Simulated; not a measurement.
## The stack of 1T-TaO2 under 2H-MoSSe, upper layer turned by 180° between two gates

How do the bands of the stack of 1T-TaO2 under 2H-MoSSe, upper layer turned by 180° follow a displacement field between two gates?

Main program and level: unnamed code; plane-wave DFT, PBE-D3(BJ), built-in PAW, in the first sound run; inputs show where later runs differ.

This is a report of a sequence of runs, with most program output left out.

## 1. Set-up

The cell holds 6 atoms: 2 O, 1 Ta, 1 Se, 1 Mo and 1 S. Its edges and angles: a = 3.217 Å, b = 3.217 Å, c = 48.646 Å, α = 90.0°, β = 90.0°, γ = 120.0°. Regions: layer 1: 1T-TaO2, 3 atoms (2 O and 1 Ta); layer 2: 2H-MoSSe, 3 atoms (1 Se, 1 Mo and 1 S). Vacuum lies along c.

## 2. Relaxation

The starting cell is a guess, so the in-plane lattice and the atoms are relaxed first, with the slab cut off from its images along the normal.

The input, input.yaml:

```yaml
crystal:
  lattice:
    - [3.217245, 0.0, 0.0]
    - [-1.6086225, 2.7862159002, 0.0]
    - [0.0, 0.0, 48.645641035]
  atoms:
    - { symbol: O, position: [0.6666666667, 0.3333333333, 0.4090808462] }
    - { symbol: Ta, position: [0.0, 0.0, 0.4342893706], spin: 1.0 }
    - { symbol: O, position: [0.3333333333, 0.6666666667, 0.459497895] }
    - { symbol: Se, position: [0.0, 0.0, 0.5211683743] }
    - { symbol: Mo, position: [0.3333333333, 0.6666666667, 0.5583438628] }
    - { symbol: S, position: [0.0, 0.0, 0.5909191538] }
  periodic: [true, true, false]
magnetization:
  spin_polarized: true
kpoints:
  mp_grid: { grid: [12, 12, 1] }
hamiltonian:
  xc: pbe
  dispersion: d3bj
scf:
  occupations: { method: fermi_dirac, width: 0.05 }
  convergence: { dr2_threshold: 1.0e-09 }
relax:
  f_tol: 0.004
  max_steps: 90
  cell: {}
output:
  write_potential: true
  write_density: true
  volumetric_format: npy
```

Command:

```
dft run input.yaml --threads 4 --pin off --max-ram 12288MiB --backend cpu --events-out ev --progress --plain --runs-dir out
```

Elapsed: 5.1 min, on 4 threads of Arm Neoverse V1, shared host; peak memory 1.2 GiB.

Step by step:

| step | energy less that of the first step (eV) | largest force component (eV/Å) | volume (Å³) |
| --- | --- | --- | --- |
| 1 | 0.0000 | 2.8471 | 436.06 |
| 2 | -0.8341 | 0.8394 | 423.15 |
| 3 | -0.8830 | 0.2380 | 416.48 |
| 4 | -0.8882 | 0.1052 | 421.01 |
| 5 | -0.8885 | 0.0976 | 421.03 |
| 6 | -0.8909 | 0.0174 | 421.24 |
| 7 | -0.8910 | 0.0033 | 421.24 |
| 8* | -0.8864 | 0.0031 | 421.24 |
| 9 | -0.8865 | 0.0059 | 420.96 |
| 10 | -0.8866 | 0.0112 | 420.93 |
| 11 | -0.8866 | 0.0010 | 420.90 |
| 12* | -0.8864 | 0.0010 | 420.90 |

Relaxation steps marked * repeat the geometry before them on a plane-wave basis chosen anew for their cell, so energy and pressure can jump there. Relaxation step 10 was tried and not accepted.

The run keeps the 6 symmetry operations that it works with, so distortions that break them were not tested.

| cell as run | before | after | change |
| --- | --- | --- | --- |
| a (Å) | 3.217 | 3.161 | -1.8 % |
| b (Å) | 3.217 | 3.161 | -1.8 % |

The atoms that moved most (Å, along periodic axes as changes of fractional coordinates times the final cell, across vacuum about the mean position):

| atom | dx | dy | dz | length |
| --- | --- | --- | --- | --- |
| O1 | 0.000 | 0.000 | 0.403 | 0.403 |
| S6 | 0.000 | 0.000 | -0.242 | 0.242 |
| Mo5 | 0.000 | 0.000 | -0.211 | 0.211 |
| Ta2 | 0.000 | 0.000 | 0.197 | 0.197 |
| Se4 | 0.000 | 0.000 | -0.129 | 0.129 |
| O3 | 0.000 | 0.000 | -0.019 | 0.019 |

Final coordinates:

```cif
data_structure
_symmetry_space_group_name_H-M 'P 1'
_symmetry_Int_Tables_number 1
_cell_length_a 3.1609
_cell_length_b 3.1609
_cell_length_c 48.6456
_cell_angle_alpha 90.000
_cell_angle_beta 90.000
_cell_angle_gamma 120.000
_cell_volume 420.90
loop_
_atom_site_label
_atom_site_type_symbol
_atom_site_fract_x
_atom_site_fract_y
_atom_site_fract_z
_atom_site_occupancy
O1 O 0.66667 0.33333 0.41737 1
Ta2 Ta 0.00000 0.00000 0.43835 1
O3 O 0.33333 0.66667 0.45911 1
Se4 Se 0.00000 0.00000 0.51852 1
Mo5 Mo 0.33333 0.66667 0.55401 1
S6 S 0.00000 0.00000 0.58594 1
```

Numbers from this step:

* energy at zero smearing: -22400.0761 eV
* total moment: 0.9870 μB
* site moments: 0.04102, 0.4010, 0.04179, 0.001677, 0.003091, 1.26e-4 μB

Site moment by atom:

| atom | site moment (μB) |
| --- | --- |
| O1 | 0.041 |
| Ta2 | 0.401 |
| O3 | 0.042 |
| Se4 | 0.002 |
| Mo5 | 0.003 |
| S6 | 0.000 |

The lattice constant a goes from 3.217 to 3.161 Å.

## 3. Gated layer, displacement field 0

The slab is cut off from its images along the normal. Two sheets of opposite charge stand for the gates, so the stack stays neutral in a displacement field; barriers ahead of the sheets keep electrons from leaking to them. The uncharged case sets the zero.

The cell differs from the one that the last finished run ended in (c 48.646 → 47.000 Å).

The input, input.yaml:

```yaml
crystal:
  lattice:
    - [3.16085577, 0.0, 0.0]
    - [-1.580427885, 2.7373813945, 0.0]
    - [0.0, 0.0, 47.0000637522]
  atoms:
    - { symbol: O, position: [0.6666666667, 0.3333333333, 0.4127653976], spin: 0.04 }
    - { symbol: Ta, position: [0.0, 0.0, 0.4344746623], spin: 0.4 }
    - { symbol: O, position: [0.3333333333, 0.6666666667, 0.4559639722], spin: 0.04 }
    - { symbol: Se, position: [0.0, 0.0, 0.5174539963] }
    - { symbol: Mo, position: [0.3333333333, 0.6666666667, 0.5541920546] }
    - { symbol: S, position: [0.0, 0.0, 0.5872346024] }
  periodic: [true, true, false]
  symmetry: { detect: true }
magnetization:
  spin_polarized: true
kpoints:
  mp_grid: { grid: [30, 30, 1] }
  band_path:
    path: [[0, 0, 0], [0.5, 0, 0], [0.33333333, 0.33333333, 0], [0, 0, 0]]
    npoints: 16
hamiltonian:
  xc: pbe
  dispersion: d3bj
scf:
  occupations: { method: fermi_dirac, width: 0.02585 }
  convergence: { dr2_threshold: 1.0e-10 }
output:
  forces: true
  eigenvalues: true
  dos: { projected: true, e_range: [-3, 3], de: 0.01 }
  write_potential: true
  write_density: true
  volumetric_format: npy
  elf: true
external_charges:
  - { charge: 0, barrier: 10, axis: 3, height: 32.1, sigma: 0.25 }
  - { charge: 0, barrier: 10, axis: 3, height: 14.9, sigma: 0.25 }
```

The job ended after 3.2 min (4 threads; peak memory 2.1 GiB; 13 min of CPU time).

Numbers from this step:

* energy at zero smearing: -22400.0752 eV
* total moment: 0.9997 μB
* site moments: 0.04258, 0.4050, 0.04341, 0.001704, 0.003176, 1.29e-4 μB
* potential beyond the upper barrier and gate, less the barrier, from the Fermi level: 5.160 eV

Running mean over a fixed 2.8 Å (it still follows the layers) of the planar mean; beyond a gate it holds the 10 eV model barrier. Table of electron's electrostatic potential energy less the Fermi level by z:

| z (Å) | electron's electrostatic potential energy less the Fermi level (eV) |
| --- | --- |
| 4 | 14.4 |
| 5 | 14.4 |
| 6 | 14.4 |
| 7 | 14.4 |
| 8 | 14.4 |
| 9 | 14.4 |
| 10 | 14.4 |
| 11 | 14.4 |
| 12 | 14.4 |
| 13 | 14.4 |
| 14 | 12.7 |
| 15 | 9.09 |
| 16 | 5.55 |
| 17 | 4.38 |
| 18 | 2.27 |
| 19 | -4.79 |
| 20 | -11.9 |
| 21 | -11.1 |
| 22 | -3.88 |
| 23 | -0.604 |
| 24 | -3.12 |
| 25 | -9.67 |
| 26 | -11.1 |
| 27 | -10.4 |
| 28 | -3.03 |
| 29 | 1.78 |
| 30 | 4.91 |
| 31 | 6.26 |
| 32 | 9.80 |
| 33 | 13.4 |
| 34 | 15.2 |
| 35 | 15.2 |
| 36 | 15.2 |
| 37 | 15.2 |
| 38 | 15.2 |
| 39 | 15.2 |
| 40 | 15.2 |
| 41 | 15.2 |
| 42 | 15.2 |
| 43 | 15.2 |

The density of states has structure finer than the step of the table below, so its rows give means over 0.1 eV, whole bins alone (the curve runs from -3 to 1.99 eV). Peaks (eV: height): total -2.86: 6.06, -1.39: 6.39, 0.95: 5.52, 1.35: 13.2, 1.57: 6.11, 1.69: 7.16, 1.98: 8.91; up -1.39: 3.22, -0.40: 3.18, -0.22: 3.49, 0.95: 3.74, 1.18: 5.45, 1.35: 11.1, 1.92: 3.52; down -1.39: 3.17, -1.05: 3.06, 0.34: 3.99, 1.57: 3.85, 1.72: 4.91, 1.78: 3.68, 1.98: 6.10.

Density of states against energy, zero at the Fermi level; means over each step; values in states/eV a cell:

| energy (eV) | total | up | down |
| --- | --- | --- | --- |
| -2.9 | 5.05 | 2.54 | 2.51 |
| -2.8 | 3.45 | 1.67 | 1.78 |
| -2.7 | 2.65 | 1.32 | 1.33 |
| -2.6 | 2.14 | 1.07 | 1.07 |
| -2.5 | 2.05 | 1.02 | 1.02 |
| -2.4 | 2.89 | 1.47 | 1.42 |
| -2.3 | 3.63 | 1.83 | 1.80 |
| -2.2 | 2.72 | 1.34 | 1.37 |
| -2.1 | 2.52 | 1.29 | 1.23 |
| -2.0 | 2.76 | 1.38 | 1.39 |
| -1.9 | 2.31 | 1.16 | 1.15 |
| -1.8 | 3.06 | 1.56 | 1.50 |
| -1.7 | 1.17 | 0.592 | 0.582 |
| -1.6 | 1.24 | 0.620 | 0.616 |
| -1.5 | 1.74 | 0.871 | 0.868 |
| -1.4 | 4.05 | 2.03 | 2.02 |
| -1.3 | 3.65 | 1.83 | 1.83 |
| -1.2 | 3.08 | 1.54 | 1.54 |
| -1.1 | 3.62 | 1.85 | 1.77 |
| -1.0 | 1.76 | 0.803 | 0.956 |
| -0.9 | 0.847 | 0.419 | 0.428 |
| -0.8 | 0.419 | 0.205 | 0.215 |
| -0.7 | 0 | 0 | 0 |
| -0.6 | 0.605 | 0.605 | 0 |
| -0.5 | 1.31 | 1.31 | 0 |
| -0.4 | 2.41 | 2.41 | 0 |
| -0.3 | 1.72 | 1.72 | 0 |
| -0.2 | 2.26 | 2.26 | 0 |
| -0.1 | 1.28 | 1.28 | 0 |
| 0.0 | 0.930 | 0.930 | 0 |
| 0.1 | 0.881 | 0.728 | 0.153 |
| 0.2 | 1.54 | 0.420 | 1.12 |
| 0.3 | 2.79 | 0.493 | 2.29 |
| 0.4 | 2.48 | 0.526 | 1.96 |
| 0.5 | 1.99 | 0.602 | 1.39 |
| 0.6 | 2.04 | 0.722 | 1.31 |
| 0.7 | 2.60 | 0.936 | 1.67 |
| 0.8 | 2.59 | 1.68 | 0.912 |
| 0.9 | 3.40 | 2.66 | 0.742 |
| 1.0 | 4.02 | 2.43 | 1.60 |
| 1.1 | 5.17 | 2.90 | 2.27 |
| 1.2 | 6.80 | 4.34 | 2.46 |
| 1.3 | 7.22 | 4.88 | 2.34 |
| 1.4 | 5.77 | 3.49 | 2.28 |
| 1.5 | 4.71 | 1.71 | 2.99 |
| 1.6 | 4.32 | 1.65 | 2.67 |
| 1.7 | 5.66 | 2.02 | 3.64 |
| 1.8 | 4.89 | 1.81 | 3.08 |
| 1.9 | 6.77 | 2.76 | 4.00 |

Projected DOS per atom over height of the atomic layer and energy from the Fermi level. Layers: O Ta O Se Mo S from below.

Ten even steps from '0' (0.00 states/eV) to '9' (3.07 states/eV), each cell a mean:
```
030293
030271
080150
080261
060120
060000
050000
060000
020000
040000
050000
010000
000010
000152
000263
000121
000221
000331
000332
000322
000312
000434
```
Columns: height of the atomic layer (Å) from 19.4 to 27.6 (not evenly spaced); rows upwards: energy from the Fermi level (eV) from -2.98 to 1.97.

Projected DOS per atom, spin up over height of the atomic layer and energy from the Fermi level. Layers: O Ta O Se Mo S from below.

Ten even steps from '_' (0.00 states/eV) to '@' (2.05 states/eV), each cell a mean:
```
______..##::
______..++..
__##__..==__
..@@....==__
__**__..::__
__==________
__::________
__..________
__--________
__**________
__##________
__..________
________..__
________--..
______..==::
________::..
______..::..
______::::..
______::::..
______::..::
______::..::
______--::--
```
Columns: height of the atomic layer (Å) from 19.4 to 27.6 (not evenly spaced); rows upwards: energy from the Fermi level (eV) from -2.98 to 1.97.

Projected DOS per atom, spin down over height of the atomic layer and energy from the Fermi level. Layers: O Ta O Se Mo S from below.

Ten even steps from '_' (0.00 states/eV) to '@' (1.59 states/eV), each cell a mean:
```
__##__::@@--
__##__::##..
__**__..++__
__--__::**..
__--__..::__
__**________
__**________
..@@..______
____________
____________
____________
____________
________..__
______..++..
______::**--
________::..
______::::..
______----..
______----::
______--::::
______--..::
______----==
```
Columns: height of the atomic layer (Å) from 19.4 to 27.6 (not evenly spaced); rows upwards: energy from the Fermi level (eV) from -2.98 to 1.97.

Deep bands are left out, so band numbers here count from the lowest band kept and differ from the log's. Electronic bands along the path, in eV, zero at the Fermi level; # counts the bands kept:

| point | up #13 | up #14 | up #15 | up #16 | down #13 | down #14 | down #15 | down #16 |
| --- | --- | --- | --- | --- | --- | --- | --- | --- |
| Γ | -1.06 | -0.48 | -0.48 | 0.90 | -1.05 | 0.31 | 0.31 | 1.81 |
| halfway | -1.58 | -0.44 | 0.69 | 1.11 | -1.57 | 0.28 | 1.14 | 1.41 |
| M | -1.32 | -0.62 | 0.96 | 1.49 | -1.32 | 0.13 | 1.60 | 1.72 |
| halfway | -1.00 | -0.29 | 0.85 | 1.27 | -0.99 | 0.51 | 1.42 | 1.56 |
| K | -0.78 | -0.24 | 1.02 | 1.03 | -0.77 | 0.68 | 1.10 | 1.61 |
| halfway | -1.39 | 0.15 | 0.21 | 0.89 | -1.38 | 0.72 | 0.94 | 1.04 |
| Γ | -1.06 | -0.48 | -0.48 | 0.90 | -1.05 | 0.31 | 0.31 | 1.81 |

Spin density in the ca plane at fractional y = 1.000, with atoms of Ta and Se and S within 0.2 Å of it.

Ten even steps from '0' (0.00 e/Å³) to '9' (0.22 e/Å³), each cell a mean:
```
00000158435841000000000000000000000000000000
00000123444310000000000000000000000000000000
00000001111100000000000000000000000000000000
00000000000000000000000000000000000000000000
00000000110000000000000000000000000000000000
00000012332210000000000000000000000000000000
00000136545531000000000000000000000000000000
00000269435941000000000000000000000000000000
```
Columns run along c (16.0 Å, from fractional 0.37 to 0.71 of the cell), rows up along a (3.2 Å). Atoms in or near the plane, at fractional coordinates: Ta at (0.43, 0.00), Se at (0.52, 0.00), S at (0.59, 0.00).

ELF in the ca plane at fractional y = 1.000, with atoms of Ta and Se and S within 0.2 Å of it. It is the smooth field of the valence electrons, not physical close to the nuclei.

Ten even steps from '0' (0.00) to '9' (0.94), each cell a mean:
```
00000126647521017985367423673389985200000000
00001113665211005888776312588899863100000000
00012442111343101466663222246765310000000000
00024665213565200012221233112210000000000000
00013554212454200234442133124432100000000000
00001322332222003777775212378887631000000000
00000115777411016987677422686699974100000000
00000137416621028983156423661179985210000000
```
Columns run along c (16.0 Å, from fractional 0.37 to 0.71 of the cell), rows up along a (3.2 Å). Atoms in or near the plane, at fractional coordinates: Ta at (0.43, 0.00), Se at (0.52, 0.00), S at (0.59, 0.00).

Valence density in the ca plane at fractional y = 1.000, with atoms of Ta and Se and S within 0.2 Å of it. It is the smooth field of the valence electrons, not physical close to the nuclei.

Ten steps, logarithmic in the rise over the least value, from '0' (0 e/Å³) to '9' (33 e/Å³), each cell a mean:
```
00000000000000000000025554200001368731111232
00000000000000000000013443100000234321111222
00000000000000000000111111110000011111121111
00000000000000000000111111110000000111222110
00000000000000000000111111110000001111221111
00000000000000000000112332100000122221111222
00000000000000000000024554100001256521111233
00000000000000000000135555200001379842111221
```
Columns run along c (16.0 Å, from fractional 0.25 to 0.59 of the cell), rows up along a (3.2 Å). Atoms in or near the plane, at fractional coordinates: Ta at (0.43, 0.00), Se at (0.52, 0.00), S at (0.59, 0.00).

There is no gap.

## 4. Gated layer, displacement field 0.543 V/nm

input.yaml: that of step 3 with these lines changed.

```diff
@@ -30,3 +30,2 @@
   eigenvalues: true
-  dos: { projected: true, e_range: [-3, 3], de: 0.01 }
   write_potential: true
@@ -34,5 +33,6 @@
   volumetric_format: npy
-  elf: true
 external_charges:
   - { charge: 0, barrier: 10, axis: 3, height: 32.1, sigma: 0.25 }
+  - { charge: -0.002596, axis: 3, height: 33.6, sigma: 0.5 }
   - { charge: 0, barrier: 10, axis: 3, height: 14.9, sigma: 0.25 }
+  - { charge: 0.002596, axis: 3, height: 13.4, sigma: 0.5 }
```

Run time: 3.3 min. Hardware: 4 threads; peak memory 2.1 GiB.

This step gave:

| Property | Result |
| --- | --- |
| energy at zero smearing | -22400.0725 eV |
| site moments | 0.04244, 0.4050, 0.04359, 0.001748, 0.003097, 1.26e-4 μB |
| potential beyond the upper barrier and gate, less the barrier, from the Fermi level | 5.491 eV |

Deep bands are left out, so band numbers here count from the lowest band kept and differ from the log's. The electronic bands at the labelled points (eV, zero at the Fermi level; # counts the bands kept):

| point | up #13 | up #14 | up #15 | up #16 | down #13 | down #14 | down #15 | down #16 |
| --- | --- | --- | --- | --- | --- | --- | --- | --- |
| Γ | -0.99 | -0.48 | -0.48 | 0.90 | -0.99 | 0.31 | 0.31 | 1.80 |
| halfway | -1.51 | -0.44 | 0.69 | 1.15 | -1.51 | 0.28 | 1.20 | 1.41 |
| M | -1.26 | -0.62 | 0.96 | 1.49 | -1.26 | 0.13 | 1.66 | 1.72 |
| halfway | -0.94 | -0.29 | 0.85 | 1.27 | -0.93 | 0.51 | 1.47 | 1.58 |
| K | -0.72 | -0.24 | 1.02 | 1.04 | -0.72 | 0.68 | 1.16 | 1.61 |
| halfway | -1.33 | 0.15 | 0.21 | 0.95 | -1.32 | 0.73 | 0.99 | 1.04 |
| Γ | -0.99 | -0.48 | -0.48 | 0.90 | -0.99 | 0.31 | 0.31 | 1.80 |

There is no gap.

Of the bands kept, 2 cross the Fermi level on this path, both spins counted.

## 5. Gated layer, displacement field 1.09 V/nm

input.yaml: that of step 4 with these lines changed.

```diff
@@ -35,4 +35,4 @@
   - { charge: 0, barrier: 10, axis: 3, height: 32.1, sigma: 0.25 }
-  - { charge: -0.002596, axis: 3, height: 33.6, sigma: 0.5 }
+  - { charge: -0.005191, axis: 3, height: 33.6, sigma: 0.5 }
   - { charge: 0, barrier: 10, axis: 3, height: 14.9, sigma: 0.25 }
-  - { charge: 0.002596, axis: 3, height: 13.4, sigma: 0.5 }
+  - { charge: 0.005191, axis: 3, height: 13.4, sigma: 0.5 }
```

The job ended after 3.2 min (4 threads; peak memory 2.1 GiB).

Deep bands are left out, so band numbers here count from the lowest band kept and differ from the log's. The electronic bands at the labelled points (eV, zero at the Fermi level; # counts the bands kept):

| point | up #13 | up #14 | up #15 | up #16 | down #13 | down #14 | down #15 | down #16 |
| --- | --- | --- | --- | --- | --- | --- | --- | --- |
| Γ | -0.93 | -0.48 | -0.48 | 0.90 | -0.92 | 0.31 | 0.31 | 1.80 |
| halfway | -1.45 | -0.44 | 0.69 | 1.17 | -1.45 | 0.28 | 1.25 | 1.41 |
| M | -1.20 | -0.62 | 0.96 | 1.49 | -1.20 | 0.13 | 1.72 | 1.72 |
| halfway | -0.88 | -0.29 | 0.85 | 1.28 | -0.88 | 0.51 | 1.50 | 1.60 |
| K | -0.66 | -0.24 | 1.01 | 1.04 | -0.66 | 0.68 | 1.22 | 1.61 |
| halfway | -1.26 | 0.15 | 0.21 | 1.01 | -1.26 | 0.74 | 1.03 | 1.04 |
| Γ | -0.93 | -0.48 | -0.48 | 0.90 | -0.92 | 0.31 | 0.31 | 1.80 |

There is no gap.

Of the bands kept, 2 cross the Fermi level on this path, both spins counted.

## 6. Gated layer, displacement field 2.17 V/nm

input.yaml: that of step 5 with these lines changed.

```diff
@@ -30,2 +30,3 @@
   eigenvalues: true
+  dos: { projected: true, e_range: [-3, 3], de: 0.01 }
   write_potential: true
@@ -33,6 +34,7 @@
   volumetric_format: npy
+  elf: true
 external_charges:
   - { charge: 0, barrier: 10, axis: 3, height: 32.1, sigma: 0.25 }
-  - { charge: -0.005191, axis: 3, height: 33.6, sigma: 0.5 }
+  - { charge: -0.010383, axis: 3, height: 33.6, sigma: 0.5 }
   - { charge: 0, barrier: 10, axis: 3, height: 14.9, sigma: 0.25 }
-  - { charge: 0.005191, axis: 3, height: 13.4, sigma: 0.5 }
+  - { charge: 0.010383, axis: 3, height: 13.4, sigma: 0.5 }
```

Elapsed: 3.3 min, on 4 threads; peak memory 2.1 GiB; 13 min of CPU time.

The density of states has structure finer than the step of the table below, so its rows give means over 0.2 eV, whole bins alone (the curve runs from -3 to 1.99 eV). Peaks (eV: height): total -2.65: 6.19, -0.80: 6.16, 1.23: 7.73, 1.30: 7.06, 1.36: 7.53, 1.54: 6.57, 1.93: 7.99; up -0.22: 3.27, 0.85: 3.24, 1.20: 5.67, 1.23: 6.05, 1.30: 5.15, 1.36: 4.67, 1.93: 3.25; down -0.80: 3.58, 0.34: 3.90, 1.39: 3.68, 1.54: 4.46, 1.78: 3.69, 1.83: 3.64, 1.93: 4.74.

The density of states by energy, zero at the Fermi level; means over each step; values in states/eV a cell:

| energy (eV) | total | up | down |
| --- | --- | --- | --- |
| -2.8 | 2.42 | 1.22 | 1.20 |
| -2.6 | 4.07 | 2.01 | 2.06 |
| -2.4 | 2.32 | 1.15 | 1.17 |
| -2.2 | 2.62 | 1.32 | 1.31 |
| -2.0 | 3.08 | 1.53 | 1.55 |
| -1.8 | 2.67 | 1.32 | 1.35 |
| -1.6 | 2.60 | 1.25 | 1.35 |
| -1.4 | 1.03 | 0.516 | 0.512 |
| -1.2 | 3.03 | 1.52 | 1.51 |
| -1.0 | 3.31 | 1.66 | 1.65 |
| -0.8 | 2.57 | 1.25 | 1.32 |
| -0.6 | 1.10 | 0.824 | 0.280 |
| -0.4 | 2.05 | 2.05 | 0 |
| -0.2 | 1.88 | 1.88 | 0 |
| 0.0 | 0.943 | 0.943 | 0 |
| 0.2 | 1.54 | 0.505 | 1.03 |
| 0.4 | 2.61 | 0.530 | 2.08 |
| 0.6 | 2.13 | 0.727 | 1.40 |
| 0.8 | 2.67 | 1.67 | 1.000 |
| 1.0 | 2.10 | 1.48 | 0.622 |
| 1.2 | 5.25 | 3.78 | 1.47 |
| 1.4 | 5.90 | 3.22 | 2.68 |
| 1.6 | 4.36 | 1.55 | 2.81 |
| 1.8 | 4.23 | 1.47 | 2.76 |

There is no gap.

## 7. Gated layer, displacement field 4.34 V/nm

input.yaml: that of step 6 with these lines changed.

```diff
@@ -37,4 +37,4 @@
   - { charge: 0, barrier: 10, axis: 3, height: 32.1, sigma: 0.25 }
-  - { charge: -0.010383, axis: 3, height: 33.6, sigma: 0.5 }
+  - { charge: -0.020766, axis: 3, height: 33.6, sigma: 0.5 }
   - { charge: 0, barrier: 10, axis: 3, height: 14.9, sigma: 0.25 }
-  - { charge: 0.010383, axis: 3, height: 13.4, sigma: 0.5 }
+  - { charge: 0.020766, axis: 3, height: 13.4, sigma: 0.5 }
```

The job ended after 3.5 min (4 threads; peak memory 2.1 GiB; 14 min of CPU time).

There is no gap.

[end of part 1 of 2]

[Logs are printed without paths, hosts, clocks, repeated set-up lines and the standing remarks that a program may print on its own settings, such as how far it seeks lower states.]

[Hosts, paths, dates, database ids (printed as entryN), source tags and the programs' standing remarks are cut or masked in the printed files.]

[Maps of the electrostatic potential energy from the program leave out the sawtooth potential of an applied field or a dipole correction, so their vacuum need not be flat; planar profiles and work functions include it.]

[The density of states shown here was stored with 400 of the rows of the run's finer table, so its peaks can read low, often by over a quarter, or be missed, and its means over a window can be off by a tenth or more.]
